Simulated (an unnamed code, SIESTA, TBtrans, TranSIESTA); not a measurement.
# Transport through two W(110) faces with their outer planes 3.9 Å apart

A study of how the conductance of two W(110) faces with their outer planes 3.9 Å apart changes with the level of theory. The current runs along the third cell vector; the first and last atoms are layers of the leads.

Main program and level: SIESTA 5.4.2, TranSIESTA 5.4.2, TBtrans 5.4.2 and the unnamed code; PBE, numerical atomic orbitals (DZP), PseudoDojo norm-conserving files converted to PSML; other levels are named step by step, in the first sound run; inputs show where later runs differ.

## Step 1: Set-up

The cell holds 12 atoms: 12 W. Cell: a = 3.180 Å, b = 2.754 Å, c = 28.635 Å, α = 90.0°, β = 90.0°, γ = 54.7°. Regions: left electrode layer, 4 atoms (4 W); scattering region, 4 atoms (4 W); right electrode layer, 4 atoms (4 W). The structure's axis is c.

Structure file:

```cif
data_structure
_symmetry_space_group_name_H-M 'P 1'
_symmetry_Int_Tables_number 1
_cell_length_a 3.1800
_cell_length_b 2.7540
_cell_length_c 28.6346
_cell_angle_alpha 90.000
_cell_angle_beta 90.000
_cell_angle_gamma 54.736
_cell_volume 204.75
loop_
_atom_site_label
_atom_site_type_symbol
_atom_site_fract_x
_atom_site_fract_y
_atom_site_fract_z
_atom_site_occupancy
W1 W 0.00000 0.00000 0.03926 1
W2 W 0.50000 0.00000 0.11779 1
W3 W 0.00000 0.00000 0.19632 1
W4 W 0.50000 0.00000 0.27485 1
W5 W 0.00000 0.00000 0.35337 1
W6 W 0.50000 0.00000 0.43190 1
W7 W 0.00000 0.00000 0.56810 1
W8 W 0.50000 0.00000 0.64663 1
W9 W 0.00000 0.00000 0.72515 1
W10 W 0.50000 0.00000 0.80368 1
W11 W 0.00000 0.00000 0.88221 1
W12 W 0.50000 0.00000 0.96074 1
```

## Step 2: Bulk run of the lead

First the electrode alone: a periodic run of one principal layer, saved for the self-energies. Its Fermi level is the reference for all that follows.

Input file ELEC.fdf:

```
SystemLabel ELEC
NumberOfAtoms 4
NumberOfSpecies 1
%block ChemicalSpeciesLabel
  1 74 W
%endblock ChemicalSpeciesLabel
LatticeConstant 1.0 Ang
%block LatticeVectors
  3.180000 0.000000 0.000000
  1.590000 2.248600 0.000000
  0.000000 0.000000 8.994398
%endblock LatticeVectors
AtomicCoordinatesFormat Ang
%block AtomicCoordinatesAndAtomicSpecies
  0.000000 0.000000 1.124300 1
  1.590000 0.000000 3.372899 1
  0.000000 0.000000 5.621499 1
  1.590000 0.000000 7.870098 1
%endblock AtomicCoordinatesAndAtomicSpecies
XC.Functional GGA
XC.Authors PBE
PAO.BasisSize DZP
PAO.EnergyShift 0.01 Ry
PAO.SplitNorm 0.15
Mesh.Cutoff 300 Ry
ElectronicTemperature 300 K
Spin non-polarized
MaxSCFIterations 200
SCF.MustConverge true
SCF.DM.Tolerance 0.0001
SCF.H.Tolerance 0.001 eV
SCF.Mixer.Method Pulay
SCF.Mixer.Weight 0.05
SCF.Mixer.History 10
WriteMullikenPop 1
%block kgrid.MonkhorstPack
  8 0 0 0.0
  0 10 0 0.0
  0 0 12 0.0
%endblock kgrid.MonkhorstPack
Diag.ParallelOverK true
TS.HS.Save true
TS.DE.Save true
```

Launch:

```bash
$ OMP_NUM_THREADS=1 mpirun -n 4 siesta ELEC.fdf > dzp.lead.out
```

What it wrote:

```text
[set-up: chosen lines alone; mixer, timer, moment and ruler lines and repeats of a warning are left out throughout]
                           *  WELCOME TO SIESTA  *
reinit: Reading from file ELEC.fdf
reinit: System Label: ELEC
Semicore shell(s) with  8 electrons included in the valence for W
%block PAO.Basis                 # Define Basis set
# WARNING: This information might be incomplete!
W                     5                    # Species label, number of l-shells
 n=5   0   1                         # n, l, Nzeta
   2.777
   1.000
 n=6   0   2                         # n, l, Nzeta
   6.681      4.937
   1.000      1.000
 n=5   1   1                         # n, l, Nzeta
   3.293
   1.000
 n=6   1   1                         # n, l, Nzeta
   6.681
   1.000
 n=5   2   2                         # n, l, Nzeta
   5.647      3.913
   1.000      1.000
%endblock PAO.Basis
siesta: System type = bulk
initatomlists: Number of atoms, orbitals, and projectors:      4    76   128
redata: Spin configuration                          = none
redata: Mesh Cutoff                                 =   300.0000 Ry
redata: Max. number of SCF Iter                     =      200
Total number of electrons:    56.000000
siesta: k-grid: Number of k-points = 529
Attempting to read DM from file... Failed...
InitMesh: MESH = 32 x 30 x 100 = 96000
InitMesh: Mesh cutoff (required, used) =   300.000   341.631 Ry
[...]
iscf     Eharris(eV)        E_KS(eV)     FreeEng(eV)     dDmax    Ef(eV) dHmax(eV)
   scf:    1    -8237.982420    -8250.434859    -8250.438228  1.041506 -1.909419  5.313383
   scf:    2    -8251.136119    -8250.788062    -8250.791536  0.023972 -1.983240  4.903679
   scf:    3    -8254.090936    -8252.830170    -8252.833898  0.247842 -2.882276  0.052252
   scf:    4    -8252.829742    -8252.830534    -8252.834325  0.009148 -2.847267  0.130502
   scf:    5    -8252.832022    -8252.831362    -8252.835215  0.010540 -2.875015  0.015555
   scf:    6    -8252.831310    -8252.831336    -8252.835197  0.000436 -2.874756  0.018043
   scf:    7    -8252.831463    -8252.831406    -8252.835239  0.001191 -2.878619  0.001763
mix: Pulay -- inversion failed, > SVD [rank/size] 4 / 6
   scf:    8    -8252.831403    -8252.831405    -8252.835239  0.000049 -2.878493  0.002332
   scf:    9    -8252.831405    -8252.831405    -8252.835239  0.000007 -2.878532  0.002208
   scf:   10    -8252.831405    -8252.831405    -8252.835239  0.000007 -2.878569  0.002087
   scf:   11    -8252.831405    -8252.831405    -8252.835239  0.000006 -2.878605  0.001971
   scf:   12    -8252.831407    -8252.831406    -8252.835239  0.000125 -2.879160  0.000201
   scf:   13    -8252.831406    -8252.831406    -8252.835239  0.000030 -2.879220  0.000003
SCF Convergence by DM+H criterion
max |DM_out - DM_in|         :     0.0000303540
max |H_out - H_in|      (eV) :     0.0000034802
SCF cycle converged after 13 iterations
[...]
siesta: E_KS(eV) =            -8252.8314
[...]
Max    0.000007    constrained
[...]
siesta: Final energy (eV):
siesta:  Band Struct. =   -1764.265918
siesta:       Kinetic =    2203.687691
siesta:       Hartree =     878.121535
siesta:         Edftu =       0.000000
siesta:       Eso     =       0.000000
siesta:    Ext. field =       0.000000
siesta:         Exch. =   -1679.838704
siesta:         Corr. =    -122.059941
siesta:     Bulk bias =       0.000000
siesta:   Exch.-corr. =   -1801.898645
siesta:  Ion-electron =   -4484.558258
siesta:       Ion-ion =   -5048.183729
siesta:       Ekinion =       0.000000
siesta: D3 dispersion =       0.000000
siesta:         Total =   -8252.831406
siesta:         Fermi =      -2.879220
[...]
WARNING: BASIS_ENTHALPY and BASIS_HARRIS_ENTHALPY files are deprecated. They will be removed in future releases.
[...]
Mulliken Atomic Populations:
Atom #   charge [q] valence [e]  Species
     1     0.000000   14.000000  W
     2    -0.000000   14.000000  W
     3     0.000000   14.000000  W
     4    -0.000000   14.000000  W
--------------------
 Total    -0.000000
[...]
Job completed
Job completed
```

It took 16 s on 4 MPI ranks of Intel Xeon Platinum 8488C (Sapphire Rapids), shared host; peak memory 0.75 GiB.

This step gave:

```yaml
free_energy: -8252.8352 eV
fermi_energy: -2.879 eV
orbitals: 76
largest_coupling_past_the_next_principal_layer: 0 eV
```

SIESTA lists orbital radii in bohr. The longest on the lead's atoms, 6.68 bohr, is 3.54 Å, so two such orbitals overlap up to 7.07 Å; the nearest atoms of layers two apart are 11.35 Å apart. The projectors of the pseudopotentials let the Hamiltonian reach a little farther than the overlap.

A principal layer may touch only the next one. The stored Hamiltonian has no element past the next layer.

## Step 3: Self-consistent junction, 0 V, case PBE, DZP

This step: PBE, numerical atomic orbitals (DZP), PseudoDojo norm-conserving files converted to PSML; open system by non-equilibrium Green functions (TranSIESTA 5.4.2).

The scattering region is made self-consistent with the leads attached; the density comes from a contour in the complex plane, and the charge is free to flow in or out.

Input file DEV.fdf:

```
SystemLabel DEV
NumberOfAtoms 12
NumberOfSpecies 1
%block ChemicalSpeciesLabel
  1 74 W
%endblock ChemicalSpeciesLabel
LatticeConstant 1.0 Ang
%block LatticeVectors
  3.180000 0.000000 0.000000
  1.590000 2.248600 0.000000
  0.000000 0.000000 28.634595
%endblock LatticeVectors
AtomicCoordinatesFormat Ang
%block AtomicCoordinatesAndAtomicSpecies
  0.000000 0.000000 1.124300 1
  1.590000 0.000000 3.372899 1
  0.000000 0.000000 5.621499 1
  1.590000 0.000000 7.870098 1
  0.000000 0.000000 10.118698 1
  1.590000 0.000000 12.367298 1
  0.000000 0.000000 16.267298 1
  1.590000 0.000000 18.515897 1
  0.000000 0.000000 20.764497 1
  1.590000 0.000000 23.013096 1
  0.000000 0.000000 25.261696 1
  1.590000 0.000000 27.510295 1
%endblock AtomicCoordinatesAndAtomicSpecies
XC.Functional GGA
XC.Authors PBE
PAO.BasisSize DZP
PAO.EnergyShift 0.01 Ry
PAO.SplitNorm 0.15
Mesh.Cutoff 300 Ry
ElectronicTemperature 300 K
Spin non-polarized
MaxSCFIterations 200
SCF.MustConverge true
SCF.DM.Tolerance 0.002
SCF.H.Tolerance 0.03 eV
TS.SCF.DM.Tolerance 0.0001
TS.SCF.H.Tolerance 2.205e-04 Ry
SCF.Mixer.Method Pulay
SCF.Mixer.Weight 0.05
SCF.Mixer.History 10
WriteMullikenPop 1
%block kgrid.MonkhorstPack
  8 0 0 0.0
  0 10 0 0.0
  0 0 2 0.0
%endblock kgrid.MonkhorstPack
%block TS.Elecs
  Left
  Right
%endblock TS.Elecs
%block TS.Elec.Left
  HS ELEC.TSHS
  DM-init bulk
  chemical-potential Left
  semi-inf-direction -A3
  electrode-position 1
  bulk true
  Eta 0.0001 eV
  Out-of-core true
  tbt.Out-of-core false
%endblock TS.Elec.Left
%block TS.Elec.Right
  HS ELEC.TSHS
  DM-init bulk
  chemical-potential Right
  semi-inf-direction +A3
  electrode-position end -1
  bulk true
  Eta 0.0001 eV
  Out-of-core true
  tbt.Out-of-core false
%endblock TS.Elec.Right
%block TS.ChemPots
  Left
  Right
%endblock TS.ChemPots
%block TS.ChemPot.Left
  mu V/2
  contour.eq
    begin
      C-Left
      T-Left
    end
%endblock TS.ChemPot.Left
%block TS.Contour.C-Left
  part circle
  from -100.0 eV + V/2 to -10 kT + V/2
  points 40
  method g-legendre
%endblock TS.Contour.C-Left
%block TS.Contour.T-Left
  part tail
  from prev to inf
  points 10
  method g-fermi
%endblock TS.Contour.T-Left
%block TS.ChemPot.Right
  mu -V/2
  contour.eq
    begin
      C-Right
      T-Right
    end
%endblock TS.ChemPot.Right
%block TS.Contour.C-Right
  part circle
  from -100.0 eV - V/2 to -10 kT - V/2
  points 40
  method g-legendre
%endblock TS.Contour.C-Right
%block TS.Contour.T-Right
  part tail
  from prev to inf
  points 10
  method g-fermi
%endblock TS.Contour.T-Right
TS.Elecs.Neglect.Principal true
TS.Contours.Eq.Pole 2.5 eV
%block TS.Contours.nEq
  neq
%endblock TS.Contours.nEq
%block TS.Contour.nEq.neq
  part line
  from -|V|/2 - 5 kT to |V|/2 + 5 kT
  delta 0.02 eV
  method mid-rule
%endblock TS.Contour.nEq.neq
Diag.ParallelOverK true
SaveElectrostaticPotential true
DM.UseSaveDM true
SolutionMethod transiesta
TS.Voltage 0 eV
TS.SCF.dQ.Converge false
TS.Contours.nEq.Eta 0.005 eV
```

Launch:

```bash
$ OMP_NUM_THREADS=1 mpirun -n 4 siesta DEV.fdf > dzp.scf0.out
```

What it wrote:

```text
[set-up: chosen lines alone; mixer, timer, moment and ruler lines and repeats of a warning are left out throughout]
                           *  WELCOME TO SIESTA  *
reinit: Reading from file DEV.fdf
reinit: System Label: DEV
Semicore shell(s) with  8 electrons included in the valence for W
# WARNING: This information might be incomplete!
siesta: System type = bulk
initatomlists: Number of atoms, orbitals, and projectors:     12   228   384
redata: Spin configuration                          = none
redata: Mesh Cutoff                                 =   300.0000 Ry
redata: Max. number of SCF Iter                     =      200
Total number of electrons:   168.000000
siesta: k-grid: Number of k-points = 93
Electrode: Left has very few k-points in the semi-infinite direction, at least 20 is recommended.
ts: Voltage                                         =    0.0000 Volts
ts: Electronic temperature                          =  300.000000 K
ts: Solution method                                 =    BTD
ts:           >> Electrodes <<
ts: >> Left
ts:   Semi-infinite direction for electrode         = negative wrt. E3
ts:   Chemical shift                                =    0.000000 eV
ts:   Electronic temperature                        =  300.000000 K
ts:   Bulk H, S in electrode region                 =    T
ts: >> Right
ts:   Semi-infinite direction for electrode         = positive wrt. E3
ts:   Chemical shift                                =    0.000000 eV
ts:   Electronic temperature                        =  300.000000 K
ts:   Bulk H, S in electrode region                 =    T
ts:            >> Residual contour <<
ts:    Number of poles                              =   16
ts:          >> Equilibrium contour <<
 Left principal cell is perfect!
 Right principal cell is perfect!
Attempting to read DM, EDM from TSDE file... Failed...
Attempting to read DM from file... Failed...
transiesta: Initialization run using siesta
InitMesh: MESH = 32 x 30 x 320 = 307200
InitMesh: Mesh cutoff (required, used) =   300.000   345.160 Ry
[...]
iscf     Eharris(eV)        E_KS(eV)     FreeEng(eV)     dDmax    Ef(eV) dHmax(eV)
   scf:    1   -24705.949224   -24745.182782   -24745.192948  1.042514 -1.965849 23.524952
   scf:    2   -24531.226531   -24684.569651   -24684.588104  0.169758 -1.543413139.640836
   scf:    3   -24768.422361   -24746.501844   -24746.514771  0.126928 -1.953182 34.530214
   scf:    4   -24752.254618   -24749.820192   -24749.833341  0.041967 -2.106047 20.250641
   scf:    5   -24754.730716   -24752.506921   -24752.521089  0.093849 -2.666089 22.762117
   scf:    6   -24751.118805   -24754.543304   -24754.555866  0.148682 -3.674326 17.597570
   scf:    7   -24744.675762   -24753.208905   -24753.225660  0.077216 -3.653114 25.716082
   scf:    8   -24716.804027   -24746.092983   -24746.104962  0.077736 -3.971089 50.459305
   scf:    9   -24745.377187   -24745.737814   -24745.749810  0.002285 -3.982014 51.273966
   scf:   10   -24758.079810   -24753.018322   -24753.031079  0.029201 -3.886968 27.403846
   scf:   11   -24756.711245   -24755.311819   -24755.326209  0.019217 -3.818652 11.699204
   scf:   12   -24755.492388   -24755.828792   -24755.843467  0.028446 -3.781452  3.018271
   scf:   13   -24755.874833   -24755.858540   -24755.873301  0.003263 -3.788183  1.161299
   scf:   14   -24755.811317   -24755.851142   -24755.866031  0.004689 -3.801397  1.789768
   scf:   15   -24755.747404   -24755.836915   -24755.851682  0.008842 -3.790951  2.681210
   scf:   16   -24755.858871   -24755.863656   -24755.878553  0.005115 -3.801581  0.217226
   scf:   17   -24755.857339   -24755.862132   -24755.877031  0.002111 -3.802679  0.702429
   scf:   18   -24755.864085   -24755.863978   -24755.878913  0.001341 -3.804791  0.033795
   scf:   19   -24755.863993   -24755.863990   -24755.878931  0.000513 -3.805763  0.040397
   scf:   20   -24755.863788   -24755.863938   -24755.878889  0.000368 -3.806482  0.120563
   scf:   21   -24755.863989   -24755.863999   -24755.878946  0.000207 -3.806039  0.023465
SCF Convergence by DM+H criterion
max |DM_out - DM_in|         :     0.0002072776
max |H_out - H_in|      (eV) :     0.0234647764
SCF cycle converged after 21 iterations
[...]
*  WELCOME TO TRANSIESTA  *
[...]
transiesta: Initializing bulk DM in electrodes.
[...]
transiesta: Charge distribution, target =    168.00000
Total charge                  [Q]  :    167.98610
Device                        [D]  :     54.83959
Left                          [E1] :    54.82143
Left                 / device [C1] :     1.16254
Right                         [E2] :    54.82143
Right                / device [C2] :     1.16254
Other                         [O]  :      1.17857
Excess charge                [dQ]  : -1.38950E-02
ts-q:         D        E1        C1        E2        C2         dQ
ts-q:    55.068    54.821     1.189    54.821     1.189  0.267E+00
[...]
iscf     Eharris(eV)        E_KS(eV)     FreeEng(eV)     dDmax    Ef(eV) dHmax(eV)
ts-scf:    1   -31879.010831   -31878.250946   -31878.250946  0.046101 -3.806039  9.177477
[... further lines left out ...]
ts-q:    54.829    54.821     1.174    54.821     1.155 -0.199E-01
ts-scf:   21   -31876.424805   -31876.446953   -31876.446953  0.010762 -3.806039  2.034788
ts-q:    54.912    54.821     1.154    54.821     1.169  0.566E-01
ts-scf:   22   -31877.441526   -31877.025863   -31877.025863  0.030324 -3.806039  3.076129
ts-q:    54.892    54.821     1.141    54.821     1.165  0.193E-01
ts-scf:   23   -31875.985881   -31876.520675   -31876.520675  0.007683 -3.806039  2.553061
ts-q:    54.852    54.821     1.171    54.821     1.162  0.552E-02
ts-scf:   24   -31876.636058   -31876.628875   -31876.628875  0.019053 -3.806039  0.706806
ts-q:    54.851    54.821     1.163    54.821     1.161 -0.362E-02
ts-scf:   25   -31876.342971   -31876.491642   -31876.491642  0.003114 -3.806039  0.295267
ts-q:    54.859    54.821     1.167    54.821     1.166  0.131E-01
ts-scf:   26   -31876.995384   -31876.739045   -31876.739045  0.002797 -3.806039  0.404571
ts-q:    54.854    54.821     1.163    54.821     1.163  0.154E-02
ts-scf:   27   -31876.323934   -31876.536826   -31876.536826  0.001733 -3.806039  0.025675
ts-q:    54.854    54.821     1.163    54.821     1.163  0.684E-03
ts-scf:   28   -31876.516185   -31876.526880   -31876.526880  0.000297 -3.806039  0.031117
ts-q:    54.854    54.821     1.163    54.821     1.163  0.876E-03
ts-scf:   29   -31876.539095   -31876.532907   -31876.532907  0.000077 -3.806039  0.016374
ts-q:    54.854    54.821     1.163    54.821     1.163  0.112E-02
ts-scf:   30   -31876.542781   -31876.537740   -31876.537740  0.000368 -3.806039  0.005613
ts-q:    54.854    54.821     1.163    54.821     1.163  0.113E-02
ts-scf:   31   -31876.542170   -31876.539953   -31876.539953  0.000116 -3.806039  0.007723
ts-q:    54.854    54.821     1.163    54.821     1.163  0.116E-02
ts-scf:   32   -31876.548790   -31876.544360   -31876.544360  0.000080 -3.806039  0.001879
SCF Convergence by DM+H criterion
max |DM_out - DM_in|         :     0.0000802048
max |H_out - H_in|      (eV) :     0.0018790325
     Q(TS) - Q(dev)          :     0.0011552106
SCF cycle converged after 32 iterations
[...]
siesta: E_KS(eV) =           -24756.1580
[...]
Max    0.352202    constrained
[...]
Max    0.352202    constrained
[...]
transiesta: Charge distribution, target =    168.00000
Total charge                  [Q]  :    168.00116
Device                        [D]  :     54.85377
Left                          [E1] :    54.82143
Left                 / device [C1] :     1.16297
Right                         [E2] :    54.82143
Right                / device [C2] :     1.16298
Other                         [O]  :      1.17857
Excess charge                [dQ]  :  1.15521E-03
[...]
siesta: Final energy (eV):
siesta:  Band Struct. =   -5439.896722
siesta:       Kinetic =    6603.856690
siesta:       Hartree =    5408.936890
siesta:         Edftu =       0.000000
siesta:       Eso     =       0.000000
siesta:    Ext. field =       0.000000
siesta:         Exch. =   -5035.910089
siesta:         Corr. =    -365.077832
siesta:     Bulk bias =       0.000000
siesta:   Exch.-corr. =   -5400.987921
siesta:  Ion-electron =  -19148.911212
siesta:       Ion-ion =  -12219.052422
siesta:       Ekinion =       0.000000
siesta: D3 dispersion =       0.000000
siesta:         Total =  -24756.157975
ts:         E-dN  =       0.000000
ts:     Band Stru =   -1822.418532
ts:       Kinetic =    2210.353300
ts:      Ion-elec =  -21875.794207
ts:         Total =  -31876.544360
siesta:         Fermi =      -3.806039
siesta: Atomic forces (eV/Ang):
siesta:      1    0.000000    0.000000    0.000096
siesta:      2   -0.000000   -0.000000   -0.000943
siesta:      3   -0.000001   -0.000000    0.035028
siesta:      4   -0.000001   -0.000002   -0.102773
siesta:      5    0.000001    0.000003    0.349719
siesta:      6    0.000000    0.000000    0.352202
siesta:      7    0.000000    0.000000   -0.352058
siesta:      8    0.000001    0.000003   -0.351058
siesta:      9   -0.000001   -0.000002    0.104051
siesta:     10   -0.000001   -0.000000   -0.034953
siesta:     11   -0.000000   -0.000000    0.000864
siesta:     12   -0.000000    0.000000   -0.000174
siesta: ----------------------------------------
siesta:    Tot   -0.000000    0.000000    0.000001
[...]
WARNING: BASIS_ENTHALPY and BASIS_HARRIS_ENTHALPY files are deprecated. They will be removed in future releases.
[...]
Mulliken Atomic Populations:
Atom #   charge [q] valence [e]  Species
     1     0.000000   14.000000  W
     2    -0.000000   14.000000  W
     3    -0.000057   14.000057  W
     4     0.007855   13.992145  W
     5    -0.064995   14.064995  W
     6     0.056613   13.943387  W
     7     0.056623   13.943377  W
     8    -0.064988   14.064988  W
     9     0.007850   13.992150  W
    10    -0.000056   14.000056  W
    11     0.000000   14.000000  W
    12    -0.000000   14.000000  W
--------------------
 Total    -0.001155
[...]
Job completed
Job completed
```

Elapsed: 2.5 min, on 4 MPI ranks; peak memory 0.98 GiB.

Numbers from this step:

| Quantity | Value |
| --- | --- |
| orbitals | 228 |
| excess charge of the open region | 0.00116 e |

The open region is not held to a fixed charge; it ends 0.0012 electron over neutrality, which is small.

[end of part 1 of 5]

[Logs are printed without paths, hosts, clocks, repeated set-up lines and the standing remarks that a program may print on its own settings, such as how far it seeks lower states.]

[Hosts, paths, dates, database ids (printed as entryN), source tags and the programs' standing remarks are cut or masked in the printed files.]

[The hand estimate by Mott's formula is printed only where it lies within 25 % of the full integral.]
